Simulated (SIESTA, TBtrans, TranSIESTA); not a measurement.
## Transport through 1 layer of MgO(001) between Pt(100) leads, first of a series

How does the conductance change along a series of junctions, the first being 1 layer of MgO(001) between Pt(100) leads? The current runs along the third cell vector; the first and last atoms are layers of the leads.

Method: PBE, numerical atomic orbitals (SZP), PseudoDojo norm-conserving files converted to PSML; Green functions with half-infinite leads, in the first sound run; inputs show where later runs differ, in SIESTA 5.4.2, TranSIESTA 5.4.2 and TBtrans 5.4.2.

### Step 1. The structure

The cell holds 15 atoms: 13 Pt, 1 O and 1 Mg. Its edges and angles: a = 2.807 Å, b = 2.807 Å, c = 27.920 Å, α = 90.0°, β = 90.0°, γ = 90.0°. Regions: left electrode layer, 4 atoms (4 Pt); scattering region, 7 atoms (5 Pt, 1 O and 1 Mg); right electrode layer, 4 atoms (4 Pt). The structure's axis is c.

As a file:

```cif
data_structure
_symmetry_space_group_name_H-M 'P 1'
_symmetry_Int_Tables_number 1
_cell_length_a 2.8072
_cell_length_b 2.8072
_cell_length_c 27.9200
_cell_angle_alpha 90.000
_cell_angle_beta 90.000
_cell_angle_gamma 90.000
_cell_volume 220.02
loop_
_atom_site_label
_atom_site_type_symbol
_atom_site_fract_x
_atom_site_fract_y
_atom_site_fract_z
_atom_site_occupancy
Pt1 Pt 0.00000 0.00000 0.03555 1
Pt2 Pt 0.50000 0.50000 0.10664 1
Pt3 Pt 0.00000 0.00000 0.17774 1
Pt4 Pt 0.50000 0.50000 0.24884 1
Pt5 Pt 0.00000 0.00000 0.31993 1
Pt6 Pt 0.50000 0.50000 0.39103 1
O7 O 0.50000 0.50000 0.46445 1
Mg8 Mg 0.00000 0.00000 0.46445 1
Pt9 Pt 0.50000 0.50000 0.53788 1
Pt10 Pt 0.00000 0.00000 0.60897 1
Pt11 Pt 0.50000 0.50000 0.68007 1
Pt12 Pt 0.00000 0.00000 0.75116 1
Pt13 Pt 0.50000 0.50000 0.82226 1
Pt14 Pt 0.00000 0.00000 0.89336 1
Pt15 Pt 0.50000 0.50000 0.96445 1
```

### Step 2. One principal layer of the lead

First the electrode alone: a periodic run of one principal layer, saved for the self-energies. Its Fermi level is the reference for all that follows.

ELEC.fdf reads:

```
SystemLabel ELEC
NumberOfAtoms 4
NumberOfSpecies 3
%block ChemicalSpeciesLabel
  1 78 Pt
  2 8 O
  3 12 Mg
%endblock ChemicalSpeciesLabel
LatticeConstant 1.0 Ang
%block LatticeVectors
  2.807214 0.000000 0.000000
  0.000000 2.807214 0.000000
  0.000000 0.000000 7.940000
%endblock LatticeVectors
AtomicCoordinatesFormat Ang
%block AtomicCoordinatesAndAtomicSpecies
  0.000000 0.000000 0.992500 1
  1.403607 1.403607 2.977500 1
  0.000000 0.000000 4.962500 1
  1.403607 1.403607 6.947500 1
%endblock AtomicCoordinatesAndAtomicSpecies
XC.Functional GGA
XC.Authors PBE
PAO.BasisSize SZP
PAO.EnergyShift 0.01 Ry
PAO.SplitNorm 0.15
Mesh.Cutoff 300 Ry
ElectronicTemperature 300 K
Spin non-polarized
MaxSCFIterations 200
SCF.MustConverge true
SCF.DM.Tolerance 0.0001
SCF.H.Tolerance 0.001 eV
SCF.Mixer.Method Pulay
SCF.Mixer.Weight 0.05
SCF.Mixer.History 10
WriteMullikenPop 1
%block kgrid.MonkhorstPack
  10 0 0 0.0
  0 10 0 0.0
  0 0 12 0.0
%endblock kgrid.MonkhorstPack
Diag.ParallelOverK true
TS.HS.Save true
TS.DE.Save true
```

Run with:

```sh
$ OMP_NUM_THREADS=1 mpirun -n 4 siesta ELEC.fdf > s0.lead.out
```

Output:

```text
[set-up: chosen lines alone; mixer, timer, moment and ruler lines and repeats of a warning are left out throughout]
                           *  WELCOME TO SIESTA  *
reinit: Reading from file ELEC.fdf
reinit: System Label: ELEC
Semicore shell(s) with  8 electrons included in the valence for Pt
Semicore shell(s) with  8 electrons included in the valence for Mg
%block PAO.Basis                 # Define Basis set
# WARNING: This information might be incomplete!
Pt                    5                    # Species label, number of l-shells
 n=5   0   1                         # n, l, Nzeta
   2.496
   1.000
 n=6   0   1                         # n, l, Nzeta
   6.393
   1.000
 n=5   1   1                         # n, l, Nzeta
   2.949
   1.000
 n=6   1   1                         # n, l, Nzeta
   6.393
   1.000
 n=5   2   1                         # n, l, Nzeta
   4.859
   1.000
O                     2                    # Species label, number of l-shells
 n=2   0   1                         # n, l, Nzeta
   3.532
   1.000
 n=2   1   1 P   1                   # n, l, Nzeta, Polarization, NzetaPol
   4.300
   1.000
Mg                    4                    # Species label, number of l-shells
 n=2   0   1                         # n, l, Nzeta
   2.332
   1.000
 n=3   0   1                         # n, l, Nzeta
   7.124
   1.000
 n=2   1   1                         # n, l, Nzeta
   2.593
   1.000
 n=3   1   1                         # n, l, Nzeta
   7.124
   1.000
%endblock PAO.Basis
siesta: System type = bulk
initatomlists: Number of atoms, orbitals, and projectors:      4    52   128
redata: Spin configuration                          = none
redata: Mesh Cutoff                                 =   300.0000 Ry
redata: Max. number of SCF Iter                     =      200
Total number of electrons:    72.000000
siesta: k-grid: Number of k-points = 660
Attempting to read DM from file... Failed...
InitMesh: MESH = 30 x 30 x 90 = 81000
InitMesh: Mesh cutoff (required, used) =   300.000   315.641 Ry
[...]
iscf     Eharris(eV)        E_KS(eV)     FreeEng(eV)     dDmax    Ef(eV) dHmax(eV)
   scf:    1   -14199.419505   -14205.001811   -14205.017564  0.682407  0.461000  7.746716
   scf:    2   -14206.270399   -14205.641083   -14205.656908  0.016537  0.251725  7.135895
   scf:    3   -14211.334233   -14209.253632   -14209.269628  0.148033 -2.200257  0.173756
   scf:    4   -14209.244231   -14209.253530   -14209.269146  0.010722 -2.036973  0.344305
   scf:    5   -14209.260169   -14209.258870   -14209.274765  0.008828 -2.185599  0.085080
   scf:    6   -14209.259268   -14209.259306   -14209.275136  0.002542 -2.142851  0.044872
   scf:    7   -14209.259484   -14209.259404   -14209.275249  0.000606 -2.152331  0.018808
mix: Pulay -- inversion failed, > SVD [rank/size] 3 / 6
   scf:    8   -14209.259429   -14209.259420   -14209.275273  0.000320 -2.157633  0.003504
   scf:    9   -14209.259419   -14209.259420   -14209.275274  0.000061 -2.158627  0.000814
SCF Convergence by DM+H criterion
max |DM_out - DM_in|         :     0.0000606974
max |H_out - H_in|      (eV) :     0.0008138746
SCF cycle converged after 9 iterations
[...]
siesta: E_KS(eV) =           -14209.2594
[...]
Max    0.001931    constrained
[...]
siesta: Final energy (eV):
siesta:  Band Struct. =   -2344.704192
siesta:       Kinetic =    4040.186322
siesta:       Hartree =    2118.066687
siesta:         Edftu =       0.000000
siesta:       Eso     =       0.000000
siesta:    Ext. field =       0.000000
siesta:         Exch. =   -2425.896032
siesta:         Corr. =    -156.969128
siesta:     Bulk bias =       0.000000
siesta:   Exch.-corr. =   -2582.865160
siesta:  Ion-electron =   -8770.289474
siesta:       Ion-ion =   -9014.357795
siesta:       Ekinion =       0.000000
siesta: D3 dispersion =       0.000000
siesta:         Total =  -14209.259420
siesta:         Fermi =      -2.158627
[...]
WARNING: BASIS_ENTHALPY and BASIS_HARRIS_ENTHALPY files are deprecated. They will be removed in future releases.
[...]
Mulliken Atomic Populations:
Atom #   charge [q] valence [e]  Species
     1     0.000000   18.000000  Pt
     2     0.000000   18.000000  Pt
     3    -0.000000   18.000000  Pt
     4    -0.000000   18.000000  Pt
--------------------
 Total    -0.000000
[...]
Job completed
Job completed
```

The job ended after 7.5 s (4 MPI ranks of Arm Neoverse V1, shared host; peak memory 0.67 GiB).

Numbers from this step:

```yaml
free_energy: -14209.2753 eV
fermi_energy: -2.159 eV
orbitals: 52
largest_coupling_past_the_next_principal_layer: 0 eV
```

SIESTA lists orbital radii in bohr. The longest on the lead's atoms, 6.39 bohr, is 3.38 Å, so two such orbitals overlap up to 6.77 Å; the nearest atoms of layers two apart are 10.12 Å apart. The projectors of the pseudopotentials let the Hamiltonian reach a little farther than the overlap.

The open system couples each principal layer to its neighbours alone. The stored Hamiltonian has no element past the next layer.

### Step 3. Self-consistent junction, 0 V, 15 atoms, case layers 1

This step: PBE, numerical atomic orbitals (SZP), PseudoDojo norm-conserving files converted to PSML; open system by non-equilibrium Green functions (TranSIESTA 5.4.2).

Now the junction itself. A periodic cycle gives a start, then the density is found from Green functions with open boundaries, summed on a complex contour that starts below the deepest valence shell.

DEV.fdf reads:

```
SystemLabel DEV
NumberOfAtoms 15
NumberOfSpecies 3
%block ChemicalSpeciesLabel
  1 78 Pt
  2 8 O
  3 12 Mg
%endblock ChemicalSpeciesLabel
LatticeConstant 1.0 Ang
%block LatticeVectors
  2.807214 0.000000 0.000000
  0.000000 2.807214 0.000000
  0.000000 0.000000 27.920000
%endblock LatticeVectors
AtomicCoordinatesFormat Ang
%block AtomicCoordinatesAndAtomicSpecies
  0.000000 0.000000 0.992500 1
  1.403607 1.403607 2.977500 1
  0.000000 0.000000 4.962500 1
  1.403607 1.403607 6.947500 1
  0.000000 0.000000 8.932500 1
  1.403607 1.403607 10.917500 1
  1.403607 1.403607 12.967500 2
  0.000000 0.000000 12.967500 3
  1.403607 1.403607 15.017500 1
  0.000000 0.000000 17.002500 1
  1.403607 1.403607 18.987500 1
  0.000000 0.000000 20.972500 1
  1.403607 1.403607 22.957500 1
  0.000000 0.000000 24.942500 1
  1.403607 1.403607 26.927500 1
%endblock AtomicCoordinatesAndAtomicSpecies
XC.Functional GGA
XC.Authors PBE
PAO.BasisSize SZP
PAO.EnergyShift 0.01 Ry
PAO.SplitNorm 0.15
Mesh.Cutoff 300 Ry
ElectronicTemperature 300 K
Spin non-polarized
MaxSCFIterations 200
SCF.MustConverge true
SCF.DM.Tolerance 0.002
SCF.H.Tolerance 0.03 eV
TS.SCF.DM.Tolerance 0.0001
TS.SCF.H.Tolerance 2.205e-04 Ry
SCF.Mixer.Method Pulay
SCF.Mixer.Weight 0.05
SCF.Mixer.History 10
WriteMullikenPop 1
%block kgrid.MonkhorstPack
  10 0 0 0.0
  0 10 0 0.0
  0 0 2 0.0
%endblock kgrid.MonkhorstPack
%block TS.Elecs
  Left
  Right
%endblock TS.Elecs
%block TS.Elec.Left
  HS ELEC.TSHS
  DM-init bulk
  chemical-potential Left
  semi-inf-direction -A3
  electrode-position 1
  bulk true
  Eta 0.0001 eV
  Out-of-core true
  tbt.Out-of-core false
%endblock TS.Elec.Left
%block TS.Elec.Right
  HS ELEC.TSHS
  DM-init bulk
  chemical-potential Right
  semi-inf-direction +A3
  electrode-position end -1
  bulk true
  Eta 0.0001 eV
  Out-of-core true
  tbt.Out-of-core false
%endblock TS.Elec.Right
%block TS.ChemPots
  Left
  Right
%endblock TS.ChemPots
%block TS.ChemPot.Left
  mu V/2
  contour.eq
    begin
      C-Left
      T-Left
    end
%endblock TS.ChemPot.Left
%block TS.Contour.C-Left
  part circle
  from -120.0 eV + V/2 to -10 kT + V/2
  points 40
  method g-legendre
%endblock TS.Contour.C-Left
%block TS.Contour.T-Left
  part tail
  from prev to inf
  points 10
  method g-fermi
%endblock TS.Contour.T-Left
%block TS.ChemPot.Right
  mu -V/2
  contour.eq
    begin
      C-Right
      T-Right
    end
%endblock TS.ChemPot.Right
%block TS.Contour.C-Right
  part circle
  from -120.0 eV - V/2 to -10 kT - V/2
  points 40
  method g-legendre
%endblock TS.Contour.C-Right
%block TS.Contour.T-Right
  part tail
  from prev to inf
  points 10
  method g-fermi
%endblock TS.Contour.T-Right
TS.Elecs.Neglect.Principal true
TS.Contours.Eq.Pole 2.5 eV
%block TS.Contours.nEq
  neq
%endblock TS.Contours.nEq
%block TS.Contour.nEq.neq
  part line
  from -|V|/2 - 5 kT to |V|/2 + 5 kT
  delta 0.02 eV
  method mid-rule
%endblock TS.Contour.nEq.neq
Diag.ParallelOverK true
SaveElectrostaticPotential true
DM.UseSaveDM true
SolutionMethod transiesta
TS.Voltage 0 eV
TS.SCF.dQ.Converge false
TS.Contours.nEq.Eta 0.005 eV
```

Run with:

```sh
$ OMP_NUM_THREADS=1 mpirun -n 4 siesta DEV.fdf > s0.scf0.out
```

Output:

```text
[set-up: chosen lines alone; mixer, timer, moment and ruler lines and repeats of a warning are left out throughout]
                           *  WELCOME TO SIESTA  *
reinit: Reading from file DEV.fdf
reinit: System Label: DEV
Semicore shell(s) with  8 electrons included in the valence for Pt
Semicore shell(s) with  8 electrons included in the valence for Mg
# WARNING: This information might be incomplete!
siesta: System type = bulk
initatomlists: Number of atoms, orbitals, and projectors:     15   186   437
redata: Spin configuration                          = none
redata: Mesh Cutoff                                 =   300.0000 Ry
redata: Max. number of SCF Iter                     =      200
Total number of electrons:   250.000000
siesta: k-grid: Number of k-points = 116
Electrode: Left has very few k-points in the semi-infinite direction, at least 20 is recommended.
ts: Voltage                                         =    0.0000 Volts
ts: Electronic temperature                          =  300.000000 K
ts: Solution method                                 =    BTD
ts:           >> Electrodes <<
ts: >> Left
ts:   Semi-infinite direction for electrode         = negative wrt. E3
ts:   Chemical shift                                =    0.000000 eV
ts:   Electronic temperature                        =  300.000000 K
ts:   Bulk H, S in electrode region                 =    T
ts: >> Right
ts:   Semi-infinite direction for electrode         = positive wrt. E3
ts:   Chemical shift                                =    0.000000 eV
ts:   Electronic temperature                        =  300.000000 K
ts:   Bulk H, S in electrode region                 =    T
ts:            >> Residual contour <<
ts:    Number of poles                              =   16
ts:          >> Equilibrium contour <<
 Left principal cell is perfect!
 Right principal cell is perfect!
Attempting to read DM, EDM from TSDE file... Failed...
Attempting to read DM from file... Failed...
transiesta: Initialization run using siesta
InitMesh: MESH = 30 x 30 x 300 = 270000
InitMesh: Mesh cutoff (required, used) =   300.000   315.641 Ry
[...]
iscf     Eharris(eV)        E_KS(eV)     FreeEng(eV)     dDmax    Ef(eV) dHmax(eV)
   scf:    1   -48024.899758   -48173.715308   -48173.773730  1.400735  0.395352119.262691
   scf:    2   -40017.240339   -45704.651687   -45704.669397  0.776924  2.654456763.660422
   scf:    3   -48704.209784   -48194.752681   -48194.804051  0.674241  0.190800 89.911952
   scf:    4   -48048.856017   -48192.487889   -48192.546815  0.178320 -0.107302 98.918834
   scf:    5   -48178.846816   -48224.143617   -48224.197063  0.111421 -0.140467 47.173490
   scf:    6   -47642.728978   -48063.825356   -48063.867902  0.224989 -1.085213184.591662
   scf:    7   -47897.675246   -47992.310909   -47992.346029  0.080740 -1.405854219.679051
   scf:    8   -48164.385458   -48236.087117   -48236.138617  0.261457 -1.046042 39.339013
   scf:    9   -47537.256055   -47986.141863   -47986.180760  0.220625 -1.431666230.580073
   scf:   10   -47447.151148   -47737.945896   -47737.972320  0.162185 -0.908906316.644281
   scf:   11   -47923.671623   -47838.188800   -47838.221659  0.146094 -1.718678281.027036
   scf:   12   -47786.792476   -47865.788196   -47865.825351  0.454116 -0.359860283.165206
   scf:   13   -47908.427688   -47887.285133   -47887.322972  0.025601 -0.545961274.753434
   scf:   14   -48342.221733   -48203.513460   -48203.559080  0.194120 -2.332080 82.677149
   scf:   15   -48009.914869   -48122.663566   -48122.710330  0.093336 -1.794085162.179607
   scf:   16   -47650.672128   -47913.986118   -47914.026501  0.137278 -0.978546270.286155
   scf:   17   -48208.185186   -48076.973166   -48077.018182  0.097841 -1.804228186.063171
   scf:   18   -46080.881244   -47717.327946   -47717.353492  0.661874 -3.674532334.930576
   scf:   19   -48361.912294   -48233.159720   -48233.203298  0.441393 -2.960745 49.080503
   scf:   20   -48248.439850   -48243.705821   -48243.750001  0.029919 -2.887177 14.681221
   scf:   21   -48226.843988   -48240.047789   -48240.093559  0.046913 -2.751398 30.919136
   scf:   22   -48239.478242   -48239.775903   -48239.821956  0.006141 -2.756845 32.300280
   scf:   23   -48225.684295   -48241.149408   -48241.194110  0.071747 -2.992220 27.303757
   scf:   24   -48245.869537   -48244.164556   -48244.209584  0.020984 -2.953488 10.660934
[... further lines left out ...]
ts-q:   105.221    71.246     0.738    71.246     0.753 -0.424E-01
ts-scf:    3   -58031.943239   -58035.319884   -58035.319884  0.037742 -2.897025  5.030988
ts-q:   105.271    71.246     0.734    71.246     0.757  0.854E-02
ts-scf:    4   -58035.736383   -58035.663859   -58035.663859  0.011259 -2.897025  0.953445
ts-q:   105.259    71.246     0.736    71.246     0.756 -0.302E-02
ts-scf:    5   -58035.629466   -58035.653917   -58035.653917  0.001853 -2.897025  0.178710
ts-q:   105.259    71.246     0.736    71.246     0.756 -0.283E-02
ts-scf:    6   -58035.649998   -58035.651899   -58035.651899  0.000267 -2.897025  0.134963
ts-q:   105.261    71.246     0.738    71.246     0.755 -0.364E-04
ts-scf:    7   -58035.686893   -58035.668516   -58035.668516  0.000609 -2.897025  0.036358
ts-q:   105.259    71.246     0.738    71.246     0.755 -0.231E-02
ts-scf:    8   -58035.636304   -58035.653304   -58035.653304  0.000422 -2.897025  0.107126
ts-q:   105.271    71.246     0.738    71.246     0.755  0.101E-01
ts-scf:    9   -58035.704544   -58035.676716   -58035.676716  0.001300 -2.897025  0.519897
ts-q:   105.254    71.246     0.737    71.246     0.755 -0.717E-02
ts-scf:   10   -58035.544554   -58035.619466   -58035.619466  0.001663 -2.897025  0.318343
ts-q:   105.268    71.246     0.738    71.246     0.755  0.704E-02
ts-scf:   11   -58035.721610   -58035.667459   -58035.667459  0.001176 -2.897025  0.327064
ts-q:   105.259    71.246     0.738    71.246     0.755 -0.176E-02
ts-scf:   12   -58035.603845   -58035.639185   -58035.639185  0.000727 -2.897025  0.047789
ts-q:   105.260    71.246     0.738    71.246     0.755 -0.876E-03
ts-scf:   13   -58035.650539   -58035.644550   -58035.644550  0.000067 -2.897025  0.017889
ts-q:   105.261    71.246     0.738    71.246     0.755 -0.472E-03
ts-scf:   14   -58035.648253   -58035.646259   -58035.646259  0.000037 -2.897025  0.000321
SCF Convergence by DM+H criterion
max |DM_out - DM_in|         :     0.0000372826
max |H_out - H_in|      (eV) :     0.0003208134
     Q(TS) - Q(dev)          :    -0.0004716755
SCF cycle converged after 14 iterations
[...]
siesta: E_KS(eV) =           -48244.6827
[...]
Max    3.665846    constrained
[...]
Max    3.665846    constrained
[...]
transiesta: Charge distribution, target =    250.00000
Total charge                  [Q]  :    249.99953
Device                        [D]  :    105.26071
Left                          [E1] :    71.24609
Left                 / device [C1] :     0.73755
Right                         [E2] :    71.24609
Right                / device [C2] :     0.75517
Other                         [O]  :      0.75391
Excess charge                [dQ]  : -4.71676E-04
[...]
siesta: Final energy (eV):
siesta:  Band Struct. =   -8337.344324
siesta:       Kinetic =   14391.153425
siesta:       Hartree =    7516.336054
siesta:         Edftu =       0.000000
siesta:       Eso     =       0.000000
siesta:    Ext. field =       0.000000
siesta:         Exch. =   -8203.265233
siesta:         Corr. =    -529.637339
siesta:     Bulk bias =       0.000000
siesta:   Exch.-corr. =   -8732.902571
siesta:  Ion-electron =  -31327.169210
siesta:       Ion-ion =  -30092.100358
siesta:       Ekinion =       0.000000
siesta: D3 dispersion =       0.000000
siesta:         Total =  -48244.682660
ts:         E-dN  =       0.000000
ts:     Band Stru =   -3541.567560
ts:       Kinetic =    6318.751414
ts:      Ion-elec =  -33045.730797
ts:         Total =  -58035.646259
siesta:         Fermi =      -2.897025
siesta: Atomic forces (eV/Ang):
siesta:      1   -0.000000    0.000000   -0.001796
siesta:      2   -0.000000   -0.000000   -0.002798
siesta:      3    0.000000   -0.000000   -0.022912
siesta:      4   -0.000000    0.000000   -0.022000
siesta:      5    0.000000   -0.000000   -0.313246
siesta:      6   -0.000000    0.000000   -3.664782
siesta:      7   -0.000000    0.000000   -0.024764
siesta:      8    0.000000    0.000000   -0.069627
siesta:      9   -0.000000    0.000000    3.665846
siesta:     10    0.000000   -0.000000    0.387196
siesta:     11    0.000000   -0.000000    0.049556
siesta:     12   -0.000000    0.000000   -0.066263
siesta:     13    0.000000   -0.000000   -0.012471
siesta:     14   -0.000000   -0.000000    0.002654
siesta:     15   -0.000000   -0.000000    0.001407
siesta: ----------------------------------------
siesta:    Tot   -0.000000    0.000000   -0.094000
[...]
WARNING: BASIS_ENTHALPY and BASIS_HARRIS_ENTHALPY files are deprecated. They will be removed in future releases.
[...]
Mulliken Atomic Populations:
Atom #   charge [q] valence [e]  Species
     1     0.000000   18.000000  Pt
     2    -0.000000   18.000000  Pt
     3     0.000015   17.999985  Pt
     4     0.008162   17.991838  Pt
     5     0.009072   17.990928  Pt
     6    -0.034217   18.034217  Pt
     7    -0.604497    6.604497  O
     8     0.639198    9.360802  Mg
     9    -0.034560   18.034560  Pt
    10     0.010910   17.989090  Pt
    11     0.007020   17.992980  Pt
    12    -0.000665   18.000665  Pt
    13     0.000033   17.999967  Pt
    14    -0.000000   18.000000  Pt
    15    -0.000000   18.000000  Pt
--------------------
 Total     0.000472
[...]
Job completed
Job completed
```

The job ended after 96 s (4 MPI ranks; peak memory 0.82 GiB).

This step gave:

```
orbitals                         : 186
excess charge of the open region : -4.72e-4 e
```

The open region is not held to a fixed charge; it ends 4.7e-4 electron under neutrality, which is small. The largest force on an atom between the electrode layers and over 3 Å from them is 3.7 eV/Å, so this geometry lies far from its minimum at this level.

[end of part 1 of 4]

[Logs are printed without paths, hosts, clocks, repeated set-up lines and the standing remarks that a program may print on its own settings, such as how far it seeks lower states.]

[Hosts, paths, dates, database ids (printed as entryN), source tags and the programs' standing remarks are cut or masked in the printed files.]

[The hand estimate by Mott's formula is printed only where it lies within 25 % of the full integral.]
